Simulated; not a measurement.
# SnI (hypothetical, P-3m1): thermal expansion from first principles

How much does SnI (hypothetical) expand with temperature? The crystal structure is hypothetical: it was made by swapping elements on a known structure type.

Program: an electronic-structure code. Level of theory: DFT PBE, scalar-relativistic, plane waves, PAW. Results are calculated unless marked as measured.

This is a report of a sequence of runs, with most program output left out.

## 1. The starting structure

Symmetry: P-3m1, No. 164, trigonal system. Conventional cell: a = 3.192 Å, b = 3.192 Å, c = 9.123 Å, α = 90.00°, β = 90.00°, γ = 120.00°. Nearest to Sn lie 3 I at 2.52 Å. Nearest to I lie 3 Sn at 2.52 Å and 6 I at 3.19 Å. Farther neighbours and most contacts between anions are not listed.

## 2. A first coarse run

Before spending time, one coarse run tells the gap and the pressure of the starting cell.

input.yaml

```yaml
crystal:
  lattice:
    - [3.19166, 0.0, 0.0]
    - [-1.59583, 2.76406, 0.0]
    - [0.0, 0.0, 9.12349]
  atoms:
    - { symbol: Sn, position: [0.66666667, 0.33333333, 0.63112519] }
    - { symbol: Sn, position: [0.33333333, 0.66666667, 0.36887481] }
    - { symbol: I, position: [0.66666667, 0.33333333, 0.1809483] }
    - { symbol: I, position: [0.33333333, 0.66666667, 0.8190517] }
kpoints:
  mp_grid: { grid: [6, 6, 2] }
hamiltonian:
  xc: pbe
scf:
  occupations: { method: gaussian, width: 0.1 }
output:
  forces: true
  stress: true
  eigenvalues: true
```

Started as:

```bash
$ dft run input.yaml --threads 4 --pin off --max-ram 16384MiB --backend cpu --events-out ev --progress --plain --runs-dir out
```

The job ended after 1.4 s (4 threads of Arm Neoverse V1, shared host; peak memory 0.39 GiB; 3.5 s of CPU time).

This step gave:

| Property | Result |
| --- | --- |
| pressure | 78.48 GPa |
| volume per atom | 20.12 Å³ |
| gap on the k-mesh | 0 eV |

Force by atom:

| atom | x (eV/Å) | y (eV/Å) | z (eV/Å) | size |
| --- | --- | --- | --- | --- |
| Sn1 | 0.0 | 0.0 | -8.4 | 8.4 |
| Sn2 | 0.0 | 0.0 | 8.4 | 8.4 |
| I3 | 0.0 | 0.0 | -10.4 | 10.4 |
| I4 | 0.0 | 0.0 | 10.4 | 10.4 |

The start is under 78 GPa at this level and looks like a metal on this mesh.

## 3. A loose first relaxation

The start is far from rest, so a relaxation with loose thresholds first brings it near the minimum.

Changes to input.yaml since step 2:

```diff
@@ -11,3 +11,3 @@
 kpoints:
-  mp_grid: { grid: [6, 6, 2] }
+  mp_grid: { grid: [9, 9, 2] }
 hamiltonian:
@@ -20 +20,6 @@
   eigenvalues: true
+relax:
+  adjacent_minimum: "off"
+  f_tol: 0.05
+  max_steps: 80
+  cell: { stress_tol: 0.5 }
```

Run time: 36 s. Hardware: 4 threads; peak memory 0.56 GiB; 2.2 min of CPU time.

Relaxation path:

| step | energy less that of the first step (eV) | largest force component (eV/Å) | pressure (GPa) | volume (Å³) |
| --- | --- | --- | --- | --- |
| 1 | 0.0000 | 10.4610 | 77.47 | 80.49 |
| 2 | -6.7815 | 2.2364 | 29.99 | 92.24 |
| 3 | -8.5813 | 1.0164 | 14.76 | 105.24 |
| 4 | -9.3959 | 0.3552 | 6.38 | 118.05 |
| 5 | -9.6417 | 0.1561 | 0.49 | 130.06 |
| 6 | -9.6444 | 0.0855 | 0.00 | 130.89 |
| 7 | -9.6463 | 0.0266 | 0.08 | 130.53 |
| 8* | -9.8340 | 0.0289 | 2.67 | 130.53 |
| 9 | -9.9659 | 0.0745 | 0.66 | 141.57 |
| 10 | -10.0240 | 0.0956 | -0.22 | 153.17 |
| 11 | -10.0673 | 0.1308 | -0.48 | 161.60 |
| 12 | -10.0866 | 0.1967 | -0.44 | 170.14 |
| 13 | -10.1169 | 0.0683 | 0.12 | 161.97 |
| 14 | -10.1201 | 0.1090 | -0.22 | 163.98 |
| 15 | -10.1239 | 0.0082 | -0.07 | 163.49 |
| 16 | -10.1247 | 0.0042 | -0.05 | 162.68 |
| 17 | -10.1284 | 0.0087 | 0.17 | 154.70 |
| 18 | -10.1283 | 0.0062 | -0.04 | 158.20 |
| 19* | -10.1473 | 0.0070 | 0.20 | 158.20 |

Relaxation steps marked * repeat the geometry before them on a plane-wave basis chosen anew for their cell, so energy and pressure can jump there.

Forces are held to the 12 operations that the run works with; a distortion that breaks them can't arise in this run.

| cell as run | before | after | change |
| --- | --- | --- | --- |
| a (Å) | 3.192 | 4.354 | +36.4 % |
| b (Å) | 3.192 | 4.354 | +36.4 % |
| c (Å) | 9.123 | 9.637 | +5.6 % |
| volume (Å³/atom) | 20.12 | 39.55 | +96.6 % |

The atoms that moved most (Å, as changes of fractional coordinates times the final cell):

| atom | dx | dy | dz | length |
| --- | --- | --- | --- | --- |
| Sn2 | 0.000 | 0.000 | 0.380 | 0.380 |
| Sn1 | 0.000 | 0.000 | -0.380 | 0.380 |
| I4 | 0.000 | 0.000 | -0.135 | 0.135 |
| I3 | 0.000 | 0.000 | 0.135 | 0.135 |

Final coordinates:

```xyz
4
Lattice="4.3538 0.0000 0.0000 -2.1769 3.7705 0.0000 0.0000 0.0000 9.6372" Properties=species:S:1:pos:R:3 pbc="T T T"
Sn    2.1769    1.2568    5.7020
Sn    0.0000    2.5136    3.9352
I     2.1769    1.2568    1.8786
I     0.0000    2.5136    7.7586
```

This step gave:

* pressure: 0.2003 GPa
* volume per atom: 39.55 Å³

The relaxation ends with a largest force component of 0.0070 eV/Å and a pressure of 0.20 GPa.

## 4. Relaxation

Phonons are second derivatives about a minimum, so cell and atoms are relaxed first, inside the symmetry of the start.

input.yaml

```yaml
crystal:
  lattice:
    - [4.3537530578, 0.0, 0.0]
    - [-2.1768765289, 3.7704607499, 0.0]
    - [0.0, 0.0, 9.6371767787]
  atoms:
    - { symbol: Sn, position: [0.6666666667, 0.3333333333, 0.5916639245] }
    - { symbol: Sn, position: [0.3333333333, 0.6666666667, 0.4083360755] }
    - { symbol: I, position: [0.6666666667, 0.3333333333, 0.1949287534] }
    - { symbol: I, position: [0.3333333333, 0.6666666667, 0.8050712466] }
kpoints:
  mp_grid: { grid: [12, 12, 6] }
hamiltonian:
  xc: pbe
scf:
  occupations: { method: gaussian, width: 0.1 }
output:
  forces: true
  stress: true
  eigenvalues: true
  write_density: true
  write_potential: true
  elf: true
  volumetric_format: npy
relax:
  adjacent_minimum: "off"
  f_tol: 0.005
  max_steps: 80
  cell: { stress_tol: 0.05 }
```

Wall time 46 s (4 threads); peak memory 0.8 GiB; 3 min of CPU time.

Relaxation path:

| step | energy less that of the first step (eV) | largest force component (eV/Å) | pressure (GPa) | volume (Å³) |
| --- | --- | --- | --- | --- |
| 1 | 0.0000 | 0.0555 | 0.20 | 158.20 |
| 2 | -0.0022 | 0.0111 | 0.02 | 160.08 |
| 3 | -0.0023 | 0.0035 | -0.01 | 159.94 |
| 4* | -0.0025 | 0.0034 | -0.01 | 159.94 |

Relaxation steps marked * repeat the geometry before them on a plane-wave basis chosen anew for their cell, so energy and pressure can jump there.

The run keeps the 12 symmetry operations that it works with, so distortions that break them were not tested.

| conventional cell, symmetrised | before | after | change |
| --- | --- | --- | --- |
| a (Å) | 4.354 | 4.382 | +0.6 % |
| b (Å) | 4.354 | 4.382 | +0.6 % |
| c (Å) | 9.637 | 9.619 | -0.2 % |
| volume (Å³/atom) | 39.55 | 39.99 | +1.1 % |

This step gave:

| Property | Result |
| --- | --- |
| pressure | -0.005494 GPa |
| volume per atom | 39.99 Å³ |

Valence density in the ac plane at fractional y = 0.333, with atoms of Sn and I within 0.2 Å of it. It is the smooth field of the valence electrons, not physical close to the nuclei.

Ten steps, logarithmic in the rise over the least value, from '_' (0 e/Å³) to '@' (15 e/Å³), each cell a mean:
```
____________________________
____________________________
__........__________________
....::......________________
..::::::....______________..
....::......______________..
............................
..________....::======--::..
__________..::++##%%##++--..
..________..--**%%@@@@**==::
..______....::++##%%##++--::
............::--==++==--::..
..................::::......
..............____________..
............________________
............................
..________....::------::::..
..______....::==++##**==--::
..______..::--**%%@@@@**==::
..______..::--**%%@@@@##==::
__________..::==**##**==--::
____________..::------::::..
______________..........____
____________________________
```
Columns run along a (4.4 Å), rows up along c (9.6 Å). Atoms in or near the plane, at fractional coordinates: Sn at (0.67, 0.59), I at (0.67, 0.20).

ELF in the ac plane at fractional y = 0.333, with atoms of Sn and I within 0.2 Å of it. It is the smooth field of the valence electrons, not physical close to the nuclei.

Ten even steps from '_' (0.00) to '@' (0.76), each cell a mean:
```
__..::::..__________________
==**##**++::..____________::
%%@@@@@@%%**--__________::++
@@@@@@@@@@##==..________--**
@@@@@@@@@@##==..______..--**
%%@@@@@@%%**--::..::....::++
++**####++==----------------
::--------------------==----
::......::--==--..__..--====
--::....--====::______::====
==--::--==++==--..__..--==++
++======++++++====--======++
++++++++++++====--------====
++++++++++==--::........::--
==========--::....::....::::
--------------++******++==--
--::::::::++##%%%%%%%%%%%%**
++::....==%%@@%%**++**##%%%%
##::__..**@@%%**------**%%@@
##--__..**@@@@##------**%%@@
##::__..++@@@@%%##++**%%@@@@
++..____--%%@@@@@@@@@@@@@@@@
..______..--**@@@@@@@@@@##==
____________..--++++++==..__
```
Columns run along a (4.4 Å), rows up along c (9.6 Å). Atoms in or near the plane, at fractional coordinates: Sn at (0.67, 0.59), I at (0.67, 0.20).

Electrostatic potential energy in the ac plane at fractional y = 0.333, with atoms of Sn and I within 0.2 Å of it. With pseudopotentials it is smooth inside the atoms' cores, unlike the true potential.

Values in eV, 24 rows by 14 columns, each cell a mean:
```
 11  11  11  11  11  11  11  11  11  11  11  11  11  11
 10  10  10  10  10  10  11  11  11  11  11  11  11  11
  9   8   8   8   9  10  10  11  11  11  11  11  10  10
  8   6   5   6   7   9  10  10  10  10  10  10  10   9
  7   5   4   5   6   8   9  10  10  10  10  10  10   9
  8   6   5   6   7   8   9   8   8   7   8   8   9   9
  8   8   8   8   8   8   7   4   2   0   1   4   6   8
  8   9   9   9   8   6   3  -6 -10 -10 -10  -8   0   6
  7   9   9   9   8   4  -4 -10   2   8   5  -8  -8   2
  7   9   9   9   8   3  -8  -5  10  12  12   1 -10   0
  7   8   9   9   8   4  -5 -10   4   9   7  -6  -8   2
  7   8   8   8   7   6   2  -6 -10  -9 -10  -8   0   5
  7   6   5   6   6   7   6   4   1  -1   0   3   6   7
  6   4   3   4   5   7   8   8   7   7   7   7   8   7
  6   4   3   4   5   7   8   9   9   8   8   9   8   8
  7   6   5   6   7   8   8   8   7   6   6   7   8   8
  8   8   8   8   8   8   6   1  -4  -6  -5   0   5   7
  8   9   9   9   9   6   0 -11 -11  -7  -9 -11  -3   5
  8  10  10  10   9   4  -7 -10   4  11   8  -7 -10   2
  8  10  10  10   9   4  -7 -10   6  12   9  -6 -10   1
  9  10  11  10  10   7  -1 -12  -9  -5  -8 -12  -4   5
 10  11  11  11  10   9   7   0  -5  -8  -7  -2   5   8
 11  11  11  11  11  10  10   8   7   6   7   8   9  10
 11  11  11  11  11  11  11  10  10  10  10  10  11  11
```
Columns run along a (4.4 Å; values clipped at the 3rd and 97th percentile), rows up along c (9.6 Å). Atoms in or near the plane, at fractional coordinates: Sn at (0.67, 0.59), I at (0.67, 0.20).

The relaxation ends with a largest force component of 0.0034 eV/Å and a pressure of -0.01 GPa.

## 5. Relaxing to small residual forces and stress

The thresholds are tightened for a last relaxation ahead of the phonons, and where mesh or smearing change with them the cell follows.

input.yaml

```yaml
crystal:
  lattice:
    - [4.3818207396, 0.0, 0.0]
    - [-2.1909103698, 3.7947680753, 0.0]
    - [0.0, 0.0, 9.6189164051]
  atoms:
    - { symbol: Sn, position: [0.6666666667, 0.3333333333, 0.5924661688] }
    - { symbol: Sn, position: [0.3333333333, 0.6666666667, 0.4075338312] }
    - { symbol: I, position: [0.6666666667, 0.3333333333, 0.1954212512] }
    - { symbol: I, position: [0.3333333333, 0.6666666667, 0.8045787488] }
kpoints:
  mp_grid: { grid: [12, 12, 6] }
hamiltonian:
  xc: pbe
scf:
  occupations: { method: methfessel_paxton, width: 0.2 }
output:
  forces: true
  stress: true
  eigenvalues: true
relax:
  adjacent_minimum: "off"
  f_tol: 0.001
  max_steps: 60
  cell: { stress_tol: 0.01 }
```

It took 70 s on 4 threads; peak memory 0.81 GiB.

The steps of the relaxation:

| step | energy less that of the first step (eV) | largest force component (eV/Å) | pressure (GPa) | volume (Å³) |
| --- | --- | --- | --- | --- |
| 1 | 0.0000 | 0.0054 | -0.01 | 159.94 |
| 2 | 0.0000 | 0.0024 | 0.00 | 159.82 |
| 3 | -0.0001 | 0.0016 | 0.00 | 159.59 |
| 4 | -0.0001 | 0.0022 | 0.00 | 159.48 |
| 5 | -0.0001 | 0.0032 | 0.01 | 159.38 |
| 6 | -0.0001 | 0.0003 | 0.00 | 159.43 |
| 7* | 0.0000 | 0.0003 | 0.00 | 159.43 |

Relaxation steps marked * repeat the geometry before them on a plane-wave basis chosen anew for their cell, so energy and pressure can jump there. Relaxation step 5 was tried and not accepted.

Forces are held to the 12 operations that the run works with; a distortion that breaks them can't arise in this run.

| conventional cell, symmetrised | before | after | change |
| --- | --- | --- | --- |
| a (Å) | 4.382 | 4.383 | +0.0 % |
| b (Å) | 4.382 | 4.383 | +0.0 % |
| c (Å) | 9.619 | 9.584 | -0.4 % |
| volume (Å³/atom) | 39.99 | 39.86 | -0.3 % |

The relaxed structure:

```cif
data_structure
_symmetry_space_group_name_H-M 'P 1'
_symmetry_Int_Tables_number 1
_cell_length_a 4.3828
_cell_length_b 4.3828
_cell_length_c 9.5840
_cell_angle_alpha 90.000
_cell_angle_beta 90.000
_cell_angle_gamma 120.000
_cell_volume 159.43
loop_
_atom_site_label
_atom_site_type_symbol
_atom_site_fract_x
_atom_site_fract_y
_atom_site_fract_z
_atom_site_occupancy
Sn1 Sn 0.66667 0.33333 0.59252 1
Sn2 Sn 0.33333 0.66667 0.40748 1
I3 I 0.66667 0.33333 0.19450 1
I4 I 0.33333 0.66667 0.80550 1
```

This step gave:

```yaml
pressure: 1.21e-4 GPa
volume_per_atom: 39.86 Å³
```

The residual pressure is 1.2e-4 GPa, small enough for phonons.

## 6. An input with a fault

This input was changed on purpose, to see how the program answers.

input.yaml

```yaml
crystal:
  lattice:
    - [4.3827644976, 0.0, 0.0]
    - [-2.1913822488, 3.7955853937, 0.0]
    - [0.0, 0.0, 9.5840156828]
  atoms:
    - { symbol: Sn, position: [0.6666666667, 0.3333333333, 0.5925169232] }
    - { symbol: Sn, position: [0.3333333333, 0.6666666667, 0.4074830768] }
    - { symbol: I, position: [0.6666666667, 0.3333333333, 0.1944967779] }
    - { symbol: I, position: [0.3333333333, 0.6666666667, 0.8055032221] }
kpoints:
  mp_grid: { grid: [12, 12, 6] }
hamiltonian:
  xc: pbe
scf:
  occupations: { method: methfessel_paxton, width: 0.2 }
  max_iter: 80
output:
  eigenvalues: true
phonons:
  method: dfpt
  qmesh: [3, 3, 1]
  thermal_expansion: { pressure: "5 eV" }
```

It took 0.02 s on 4 threads; peak memory 0.022 GiB.

The program refused the input before any cycle.

The program's message: “Error: YAML parse error: error: line 23 column 34: expected [pressure], got [energy] (`eV`)
  --> <input>:23:34
   |
21 |   method: dfpt
22 |   qmesh: [3, 3, 1]
23 |   thermal_expansion: { pressure: " …”

The fault put into the input: a pressure in the wrong unit.

## 7. The quasi-harmonic study

Thermal expansion follows from how the free energy of the vibrations (and of the electrons in a metal) changes with strain, so the program makes strained cells, their phonons and a fit in one run.

Changes to input.yaml since step 6:

```diff
@@ -16,3 +16,2 @@
   occupations: { method: methfessel_paxton, width: 0.2 }
-  max_iter: 80
 output:
@@ -22,2 +21,3 @@
   qmesh: [3, 3, 1]
-  thermal_expansion: { pressure: "5 eV" }
+  temperatures: { t_max: 500.0, t_step: 25 }
+  thermal_expansion: {}
```

It took 30 min on 4 threads; peak memory 7.4 GiB.

The run ended with an error.

The program's message: “vibrations stand at or below zero in cell 6 (2.889 modes a cell, the lowest at -66.1 cm⁻¹): the crystal is at no minimum there, or its k-points are too few: type the crystal that it becomes, another p …”

(Part 1 of 2 ends here.)

[Logs are printed without paths, hosts, clocks, repeated set-up lines and the standing remarks that a program may print on its own settings, such as how far it seeks lower states.]

[Hosts, paths, dates, database ids (printed as entryN), source tags and the programs' standing remarks are cut or masked in the printed files.]

[A step with changed settings may run another functional than the one named; its input shows which.]
